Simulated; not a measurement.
## How many bands does the GW gap of SiO (puckered monolayer (GeS type)) need?

Wanted: a G0W0 gap for SiO (puckered monolayer (GeS type)) that is converged in bands and cutoff, or an estimate of the limit.

Main program and level: unnamed code; G0W0 on PBE, plane waves, PAW; PAW set soft_1.

## (1) Starting point

The cell holds 4 atoms: 2 Si and 2 O. Cell: a = 4.509 Å, b = 2.686 Å, c = 27.400 Å, α = 90.0°, β = 90.0°, γ = 90.0°. Vacuum lies along c.

As a file:

```cif
data_structure
_symmetry_space_group_name_H-M 'P 1'
_symmetry_Int_Tables_number 1
_cell_length_a 4.5090
_cell_length_b 2.6859
_cell_length_c 27.4000
_cell_angle_alpha 90.000
_cell_angle_beta 90.000
_cell_angle_gamma 90.000
_cell_volume 331.83
loop_
_atom_site_label
_atom_site_type_symbol
_atom_site_fract_x
_atom_site_fract_y
_atom_site_fract_z
_atom_site_occupancy
Si1 Si 0.19101 0.00000 0.53811 1
O2 O 0.40899 0.50000 0.51010 1
Si3 Si 0.69101 0.50000 0.46189 1
O4 O 0.90899 0.00000 0.48990 1
```

The structure was relaxed with PBE. The runs that relaxed it are not among those shown. The Coulomb interaction is cut off across the vacuum.

## (2) 105 empty bands, screening to 27 eV

Now the one-shot GW correction: screening in the RPA, then the self-energy of the levels asked for. This step takes PAW set soft_1 files.

input.yaml reads:

```yaml
crystal:
  lattice:
    - [4.5089660309, 0.0, 0.0]
    - [0.0, 2.6859207781, 0.0]
    - [0.0, 0.0, 27.4]
  atoms:
    - { symbol: Si, position: [0.1910117887, 0.0, 0.5381102152] }
    - { symbol: O, position: [0.4089882113, 0.5, 0.510104564] }
    - { symbol: Si, position: [0.6910117887, 0.5, 0.4618897848] }
    - { symbol: O, position: [-0.0910117887, 0.0, 0.489895436] }
  periodic: [true, true, false]
kpoints:
  mp_grid: { grid: [4, 6, 1] }
hamiltonian:
  xc: pbe
  pseudopotentials: { kind: paw, paw: { folder: soft_1 } }
scf:
  occupations: { method: fixed }
gw:
  n_empty_bands: 105
  ecut_chi: 27.0
  qp_bands: [v2, c2]
  qp_kpoints: band_edges
  screening: { model: contour_deformation }
```

Command:

```bash
> dft run input.yaml --threads 4 --pin off --max-ram 17510MiB --backend cpu --events-out ev --progress --plain --runs-dir out
```

Numbers of over 12 decimals in the logs are rounded to 6 here.

What it wrote:

```text
Engine: dft, aarch64-unknown-linux-gnu
Pseudopotentials: kind: paw
Pseudopotential: Si, paw, valence charge 4, recommended cutoff 420 eV (normal), soft_1/Si.paw
Pseudopotential: O, paw, valence charge 6, recommended cutoff 420 eV (normal), soft_1/O.paw
Functional definition: PBE
  parameter kappa = 0.804
  parameter beta = 0.066725
  exchange = pbe_x(kappa = kappa, mu = beta*pi^2/3)
  correlation = pbe_c(beta = beta)
Crystal: 4 atoms, lattice volume = 331.834 Å³
Basis set: ecut = 420 eV, 6533 PW (Γ)
Bands: 14, of which v1, the nominal top of the filled ones, is band 10 counted from 1 (9 counted from 0)
Symmetry: 4 space group operations
Space group: Pmn21 (ITA 31), of the structure as read, at distance tolerance 6.9e-5 Å
k-points: 12 of 24 (time reversal used)
Non-local potential: Si, projectors of the file, l = 0: 2, l = 1: 2, l = 2: 1
Non-local potential: O, projectors of the file, l = 0: 2, l = 1: 2, l = 2: 1
PAW form: soft (Blöchl's): semilocal exchange-correlation on the pseudo side does not see the compensation charge
PAW one-centre angular grid: Si, 110 points (default); XC on 64 Gauss nodes
PAW one-centre angular grid: O, 110 points (default); XC on 64 Gauss nodes
Initial density: superposition of atomic densities (neutral atoms: chi_scale 0, normalization atom)
Initial wavefunctions: pseudopotential atomic-orbital guess
Functional: x = pbe(κ = 0.804, μ = 0.219515), c = pbe(β = 0.066725)
SCF iter   1: F=—  HF=-2409.184689 eV  |F-HF|=—  |Δ(HF+E_count)|=         —  Δρ=5.35e-2  dr2=8.87e0  ethr=3.10e-3  ⟨swp⟩=6.9  Hψ=1196  notcnv=0  defer=24
preconditioner: auto → Resta (q_TF=auto, 1.708 Å⁻¹)  ε∞=1.5  [insulator: Δε(μ)=1.419 eV  Ē_g=11.106 eV  n_scr=32 (ndim 8)  ℏωp=8.2 eV  f_vac=0.754  ε∞_Penn≈1.5  vacuum switching on, ρ_ref=8.9e-3 e/Å³]
SCF iter   2: F=—  HF=-2407.244435 eV  |F-HF|=—  |Δ(HF+E_count)|=    1.94e0  Δρ=3.02e-2  dr2=1.89e0  ethr=3.10e-3  ⟨swp⟩=5.6  Hψ=688  notcnv=0  defer=24
SCF iter   3: F=—  HF=-2406.807587 eV  |F-HF|=—  |Δ(HF+E_count)|=   4.37e-1  Δρ=8.15e-3  dr2=1.46e-1  ethr=3.10e-3  ⟨swp⟩=3.4  Hψ=466  notcnv=0  defer=24
SCF iter   4: F=—  HF=-2406.794638 eV  |F-HF|=—  |Δ(HF+E_count)|=   1.29e-2  Δρ=1.44e-3  dr2=6.72e-3  ethr=7.30e-4  ⟨swp⟩=3.1  Hψ=383  notcnv=0  defer=24
SCF iter   5: F=—  HF=-2406.794158 eV  |F-HF|=—  |Δ(HF+E_count)|=   4.80e-4  Δρ=3.27e-4  dr2=2.68e-4  ethr=3.36e-5  ⟨swp⟩=3.7  Hψ=386  notcnv=0  defer=24
SCF iter   6: F=—  HF=-2406.794216 eV  |F-HF|=—  |Δ(HF+E_count)|=   5.82e-5  Δρ=8.09e-5  dr2=2.12e-5  ethr=1.34e-6  ⟨swp⟩=3.2  Hψ=403  notcnv=0  defer=24
SCF iter   7: F=—  HF=-2406.794218 eV  |F-HF|=—  |Δ(HF+E_count)|=   2.50e-6  Δρ=1.64e-5  dr2=1.04e-6  ethr=1.06e-7  ⟨swp⟩=3.0  Hψ=306  notcnv=0  defer=24
SCF iter   8: F=-2406.794218 eV  HF=-2406.794218 eV  |F-HF|=3.84e-8  |Δ(HF+E_count)|=   1.11e-7  Δρ=3.75e-6  dr2=4.78e-8  ethr=5.00e-10  ⟨swp⟩=13.3  Hψ=1244  notcnv=0
SCF 1 converged in 8 iterations: F = -2406.794218 eV  dr2 = 4.78e-8
  greatest PAW one-centre occupation: 0.864 electrons in one spin orbital (limit 2), on the O atom at site 3 (counted from 0), in its partial waves of l = 0
NSCF: frozen V_eff on 12 k-points
G₀W₀ screening: q 1/12
[... further progress lines ...]
SCF converged after 8 iterations
Free energy (F): -2406.794218 eV
Harris-Foulkes:  -2406.794218 eV  (|F-HF|=3.84e-8)
Internal energy: -2406.794218 eV  (E = F + TS)
E sigma→0 (E₀):  -2406.794218 eV
Fermi energy:    -5.466662 eV
--- Per-component energies (eV) ---
  E_band       = -281.075621
  E_kinetic    = 421.007867
  E_local      = -18424.784823  (includes V_loc(G=0)·N_el)
  E_nonlocal   = 149.072015
  E_hartree    = 8970.161990
  E_xc         = -255.805847
  E_vxc        = -277.612959  (∫ρ·V_xc dr)
  E_paw        = -1347.507014  (= ΣΔE_a)
  E_vpaw       = -89.070996  (= ΣTr[D̂ρ^β])
  E_aug_tail   = 0.001632  (compensation charges beyond the density's cutoff)
  E_ewald      = 8081.059962
  E_smearing   = -0.000000  (= −TS)
  E_closure    = -0.000000  (closes the sum)
  Σ components = -2406.794218   (vs F -2406.794218, Δ=0.00e0)
--- Band table (eV; the first three rows and the last of 12) ---
  k-point 0: bands = [... 6 lower, -9.9420, -9.6759, -8.6975, -6.5604, -2.7458, -1.7633 (-1.7633°), -0.4211, -0.3486]
  k-point 1: bands = [... 6 lower, -11.3321, -9.3388, -8.4664, -6.3317, -1.9058, -1.5663, -0.0459, 0.1281]
  k-point 2: bands = [... 6 lower, -10.8244, -9.4008, -7.2498, -5.7888, -2.9276, -1.3908, -0.2414, 0.7062]
  k-point 11: bands = [... 6 lower, -9.6699, -9.6699, -5.8414, -5.8414, -3.4292, -3.4292, -0.3175, -0.3175]
  ° read free of the cell's end (the report's vacuum.weakly_bound_levels)
--- G₀W₀: contour deformation, 6 samples at zero and on the imaginary axis and 1 off it, 24 q-points, 105 empty bands' worth ---
  eigenvalues of the whole cell's RPA ε∞ on this k-mesh (on a slab, of 1 + 4πα/V) = 1.1491, 1.9337, 4.7436; static W/v taken at q = 0 is 0.531991
  bands read: the sum over 115 bands ends inside a degenerate multiplet in 6 slots, whose members it reads at an even weight; the widest, k=3: bands 115 to 116 (counted from 1) at 1/2 each
  gw.qp_kpoints: band_edges: 7 of 12 stored k-points solved, in 1 pass; an edge of the gap read off the rows below is read off those points alone
    valence top: of the k-points left out ik 6 came nearest to being solved in a further pass, in band 10 (counted from 1, as in the quasiparticle table): it holds the edge there only if its correction is more favourable than any solved in that band by at least 0.504 eV; those differ by 0.312 eV
    conduction bottom: of the k-points left out ik 6 came nearest to being solved in a further pass, in band 11 (counted from 1, as in the quasiparticle table): it holds the edge there only if its correction is more favourable than any solved in that band by at least 1.062 eV; those differ by 0.214 eV
  `?` marks the rows in doubt; gw_qp.tsv's column doubts and the gw_qp event give each row's grounds
    ik  band        ε_KS         Σx   Σc(E_QP)       V_xc       Z   E_QP_lin       E_QP  E_QP is
     0     9     -8.6975   -23.9652     4.6578   -18.7391  0.6355    -9.3119    -9.2657  root
     0    10     -6.5604   -17.8627     2.9421   -14.5290  0.6599    -6.9647    -6.9520  root
     0    11     -2.7458    -6.5107    -3.9354   -11.2926  0.6849    -1.8193    -1.8992  root
     0    12     -1.7633    -5.8615    -3.1567    -9.6602  0.7157    -1.0861    -1.1212  root
     2     9     -7.2498   -16.4289     2.6505   -13.5766  0.6153    -7.4586    -7.4516  root
     2    10     -5.7888   -16.7984     2.1480   -14.3940  0.6714    -6.0498    -6.0451  root
     2    11     -2.9276    -7.9085    -3.5714   -12.3543  0.6742    -1.9755    -2.0532  root
     2    12     -1.3908    -8.7560    -4.0090   -13.5616  0.6130    -0.4963    -0.5941  root
     3     9     -5.4667   -15.3802     1.5761   -13.6577  0.6767    -5.6145    -5.6131  root
     3    10     -5.4667   -15.3802     1.5761   -13.6577  0.6767    -5.6145    -5.6131  root
     3    11     -4.0114    -9.0408    -2.7989   -12.6590  0.6895    -3.1305    -3.1921  root
     3    12     -4.0114    -9.0408    -2.7989   -12.6590  0.6895    -3.1305    -3.1921  root
     4     9     -8.7701   -19.8267     4.1369   -15.4467  0.5447    -9.0199    -9.0131  root ?
     4    10     -6.9150   -17.8186     3.0166   -14.4447  0.6451    -7.2844    -7.2724  root
     4    11     -2.9335    -6.2045    -3.5349   -10.4783  0.6981    -2.1444    -2.1946  root
     4    12     -1.7572    -5.7941    -3.5754    -9.9801  0.6617    -1.0998    -1.1467  root
     7     9     -5.6685   -15.3437     1.4268   -13.8205  0.6723    -5.7655    -5.7648  root
     7    10     -5.6685   -15.3437     1.4268   -13.8205  0.6723    -5.7655    -5.7648  root
     7    11     -3.7507    -9.2808    -2.6470   -12.7070  0.6846    -2.9107    -2.9715  root
     7    12     -3.7507    -9.2808    -2.6470   -12.7070  0.6846    -2.9107    -2.9715  root
     8     9     -7.8821   -17.6165     3.3415   -14.0139  0.5777    -8.1497    -8.1432  root ?
     8    10     -7.8821   -17.6165     3.3415   -14.0139  0.5777    -8.1497    -8.1432  root ?
     8    11     -2.6641    -6.4571    -3.3243   -10.4419  0.6954    -1.9624    -2.0036  root
     8    12     -2.6641    -6.4571    -3.3243   -10.4419  0.6954    -1.9624    -2.0036  root
    11     9     -5.8414   -15.5766     1.4221   -14.0747  0.6675    -5.9217    -5.9213  root
    11    10     -5.8414   -15.5766     1.4221   -14.0747  0.6675    -5.9217    -5.9213  root
    11    11     -3.4292    -9.5914    -2.6354   -12.9981  0.6738    -2.5859    -2.6578  root
    11    12     -3.4292    -9.5914    -2.6354   -12.9981  0.6738    -2.5859    -2.6578  root
```

Run time: 31 s. Hardware: 4 threads of Arm Neoverse V1, shared host; peak memory 1 GiB; 2 min of CPU time.

The column dr2 measures how far the density is from self-consistency, as an energy; F and HF (Harris–Foulkes) agree once it is small.

This step gave:

- bands summed: 115
- plane waves in the screening matrix: 83
- q-points in the mesh: 24
- G0W0 gap on the mesh: 2.421 eV
- k of the valence top: 0, -0.5, 0
- k of the conduction bottom: 0, -0.5, 0
- starting gap on the mesh: 1.455 eV
- Z at the valence top: 0.6767
- Z at the conduction bottom: 0.6895
- least direct G0W0 gap on the computed points: 2.421 eV

The gap on the mesh goes from 1.46 eV to 2.42 eV, a correction of +0.97 eV. Between the two edge states, bare exchange in place of the xc potential would open the gap by 5.34 eV, and correlation takes back 4.38 eV.

## (3) 299 empty bands, screening to 54 eV

Bands and screening cutoff are moved together, since each hides the error of the other.

input.yaml: that of step 2 with these lines changed.

```diff
@@ -19,4 +19,4 @@
 gw:
-  n_empty_bands: 105
-  ecut_chi: 27.0
+  n_empty_bands: 299
+  ecut_chi: 54.0
   qp_bands: [v2, c2]
```

What it wrote:

```text
[...]
Crystal: 4 atoms, lattice volume = 331.834 Å³
Basis set: ecut = 420 eV, 6533 PW (Γ)
Bands: 14, of which v1, the nominal top of the filled ones, is band 10 counted from 1 (9 counted from 0)
Symmetry: 4 space group operations
[...]
k-points: 12 of 24 (time reversal used)
[...]
SCF iter   1: F=—  HF=-2409.184689 eV  |F-HF|=—  |Δ(HF+E_count)|=         —  Δρ=5.35e-2  dr2=8.87e0  ethr=3.10e-3  ⟨swp⟩=6.9  Hψ=1196  notcnv=0  defer=24
[...]
SCF iter   8: F=-2406.794218 eV  HF=-2406.794218 eV  |F-HF|=3.84e-8  |Δ(HF+E_count)|=   1.11e-7  Δρ=3.75e-6  dr2=4.78e-8  ethr=5.00e-10  ⟨swp⟩=13.3  Hψ=1244  notcnv=0
SCF 1 converged in 8 iterations: F = -2406.794218 eV  dr2 = 4.78e-8
[...]
NSCF: frozen V_eff on 12 k-points
G₀W₀ screening: q 1/12
[... further progress lines ...]
SCF converged after 8 iterations
Free energy (F): -2406.794218 eV
[...]
Internal energy: -2406.794218 eV  (E = F + TS)
E sigma→0 (E₀):  -2406.794218 eV
Fermi energy:    -5.466662 eV
[...]
--- Band table (eV; the first three rows and the last of 12) ---
  k-point 0: bands = [... 6 lower, -9.9420, -9.6759, -8.6975, -6.5604, -2.7458, -1.7633 (-1.7633°), -0.4211, -0.3486]
  k-point 1: bands = [... 6 lower, -11.3321, -9.3388, -8.4664, -6.3317, -1.9058, -1.5663, -0.0459, 0.1281]
  k-point 2: bands = [... 6 lower, -10.8244, -9.4008, -7.2498, -5.7888, -2.9276, -1.3908, -0.2414, 0.7062]
  k-point 11: bands = [... 6 lower, -9.6699, -9.6699, -5.8414, -5.8414, -3.4292, -3.4292, -0.3175, -0.3175]
  ° read free of the cell's end (the report's vacuum.weakly_bound_levels)
[...]
0     9     -8.6975   -23.9652     4.7592   -18.7391  0.6286    -9.1971    -9.1643  root
     0    10     -6.5604   -17.8627     2.8600   -14.5290  0.6519    -7.0529    -7.0341  root
     0    11     -2.7458    -6.5107    -4.1105   -11.2926  0.6801    -2.0306    -2.0744  root
     0    12     -1.7633    -5.8615    -3.2304    -9.6602  0.7132    -1.1692    -1.1949  root
     2     9     -7.2498   -16.4289     2.4628   -13.5766  0.6090    -7.6588    -7.6393  root
     2    10     -5.7888   -16.7984     2.0017   -14.3940  0.6620    -6.2035    -6.1915  root
     2    11     -2.9276    -7.9085    -3.7765   -12.3543  0.6670    -2.2194    -2.2582  root
     2    12     -1.3908    -8.7560    -4.2002   -13.5616  0.6066    -0.7290    -0.7853  root
[...]
4     9     -8.7701   -19.8267     4.0646   -15.4467  0.5414    -9.0948    -9.0854  root ?
[...]
8     9     -7.8821   -17.6165     3.2239   -14.0139  0.5711    -8.2797    -8.2609  root ?
     8    10     -7.8821   -17.6165     3.2239   -14.0139  0.5711    -8.2797    -8.2609  root ?
[...]
11     9     -5.8414   -15.5766     1.1900   -14.0747  0.6580    -6.1612    -6.1534  root
    11    10     -5.8414   -15.5766     1.1900   -14.0747  0.6580    -6.1612    -6.1534  root
    11    11     -3.4292    -9.5914    -2.8273   -12.9981  0.6655    -2.8157    -2.8497  root
    11    12     -3.4292    -9.5914    -2.8273   -12.9981  0.6655    -2.8157    -2.8497  root
```

Wall time 2.4 min (4 threads); peak memory 2.4 GiB; 9.4 min of CPU time.

This step gave:

* bands summed: 309
* plane waves in the screening matrix: 319
* q-points in the mesh: 24
* G0W0 gap on the mesh: 2.501 eV
* k of the valence top: 0, -0.5, 0
* k of the conduction bottom: 0, -0.5, 0
* starting gap on the mesh: 1.455 eV
* Z at the valence top: 0.6657
* Z at the conduction bottom: 0.6835
* least direct G0W0 gap on the computed points: 2.501 eV

Against the run with 4×6×1 mesh, 105 empty bands, screening to 27 eV, PAW set soft_1 files, the gap moves by +0.08 eV.

## (4) 643 empty bands, screening to 90 eV

input.yaml: that of step 3 with these lines changed.

```diff
@@ -18,5 +18,6 @@
   occupations: { method: fixed }
+  convergence: { dr2_threshold: 1.0e-10 }
 gw:
-  n_empty_bands: 299
-  ecut_chi: 54.0
+  n_empty_bands: 643
+  ecut_chi: 90.0
   qp_bands: [v2, c2]
```

What it wrote:

```text
[...]
Crystal: 4 atoms, lattice volume = 331.834 Å³
Basis set: ecut = 420 eV, 6533 PW (Γ)
Bands: 14, of which v1, the nominal top of the filled ones, is band 10 counted from 1 (9 counted from 0)
Symmetry: 4 space group operations
[...]
k-points: 12 of 24 (time reversal used)
[...]
8    10     -7.8821   -17.6165     3.1170   -14.0139  0.5708    -8.4101    -8.3677  root ?
[...]
11     9     -5.8414   -15.5767     1.0341   -14.0747  0.6550    -6.3281    -6.3093  root
    11    10     -5.8414   -15.5767     1.0341   -14.0747  0.6550    -6.3281    -6.3093  root
    11    11     -3.4291    -9.5914    -2.9713   -12.9981  0.6628    -2.9768    -2.9937  root
    11    12     -3.4291    -9.5914    -2.9713   -12.9981  0.6628    -2.9768    -2.9937  root
[key lines of the parts left out:]
SCF converged after 10 iterations
Free energy (F): -2406.794218 eV
Fermi energy:    -5.466654 eV
```

Elapsed: 11 min, on 4 threads; peak memory 6.4 GiB.

Numbers from this step:

```
bands summed                                 : 653
plane waves in the screening matrix          : 617
G0W0 gap on the mesh                         : 2.549 eV
k of the valence top                         : 0, -0.5, 0
k of the conduction bottom                   : 0, -0.5, 0
starting gap on the mesh                     : 1.455 eV
least direct G0W0 gap on the computed points : 2.549 eV
```

Against the run with 4×6×1 mesh, 299 empty bands, screening to 54 eV, PAW set soft_1 files, the gap moves by +0.05 eV.

## (5) Changing the k mesh: 2×4×1 mesh, 299 empty bands, screening to 54 eV, PAW set soft_1 files

A second mesh at equal bands and cutoff isolates the sampling error. Bands and cutoff differ from the step before, so it is read against an earlier run that matches them.

input.yaml: that of step 4 with these lines changed.

```diff
@@ -12,3 +12,3 @@
 kpoints:
-  mp_grid: { grid: [4, 6, 1] }
+  mp_grid: { grid: [2, 4, 1] }
 hamiltonian:
@@ -18,6 +18,5 @@
   occupations: { method: fixed }
-  convergence: { dr2_threshold: 1.0e-10 }
 gw:
-  n_empty_bands: 643
-  ecut_chi: 90.0
+  n_empty_bands: 299
+  ecut_chi: 54.0
   qp_bands: [v2, c2]
```

What it wrote:

```text
[...]
Crystal: 4 atoms, lattice volume = 331.834 Å³
Basis set: ecut = 420 eV, 6533 PW (Γ)
Bands: 14, of which v1, the nominal top of the filled ones, is band 10 counted from 1 (9 counted from 0)
Symmetry: 4 space group operations
[...]
k-points: 6 of 8
[...]
3    11     -2.6750    -6.4678    -3.5569   -10.4463  0.6652    -2.2368    -2.2535  root
     3    12     -2.6750    -6.4678    -3.5569   -10.4463  0.6652    -2.2368    -2.2535  root
     5     9     -5.8528   -15.6404     1.4359   -14.0755  0.6321    -5.9832    -5.9818  root
     5    10     -5.8528   -15.6404     1.4359   -14.0755  0.6321    -5.9832    -5.9818  root
     5    11     -3.4463    -9.5642    -3.0491   -12.9937  0.6371    -3.0511    -3.0659  root
     5    12     -3.4463    -9.5642    -3.0491   -12.9937  0.6371    -3.0511    -3.0659  root
[key lines of the parts left out:]
SCF converged after 8 iterations
Free energy (F): -2406.715352 eV
Fermi energy:    -5.472408 eV
```

Elapsed: 45 s, on 4 threads; peak memory 2.5 GiB; 2.9 min of CPU time.

This step gave:

```
bands summed                                 : 309
plane waves in the screening matrix          : 319
G0W0 gap on the mesh                         : 2.278 eV
k of the valence top                         : 0, -0.5, 0
k of the conduction bottom                   : 0, -0.5, 0
starting gap on the mesh                     : 1.439 eV
least direct G0W0 gap on the computed points : 2.278 eV
```

Against the run with 4×6×1 mesh, 299 empty bands, screening to 54 eV, PAW set soft_1 files, the gap moves by −0.22 eV.

[end of part 1 of 2]

[Paths, hosts, dates, memory and timing lines, banners, echoed tables and standing remarks are left out of the program output.]

[Logs are printed without paths, hosts, clocks, repeated set-up lines and the standing remarks that a program may print on its own settings, such as how far it seeks lower states.]

[Runs of the session that timed out or met a known fault of the program may be left out.]

[Cells called generated may have been cut or substituted from an entry of the Crystallography Open Database or the Materials Project.]

[Hosts, paths, dates, database ids (printed as entryN), source tags and the programs' standing remarks are cut or masked in the printed files.]
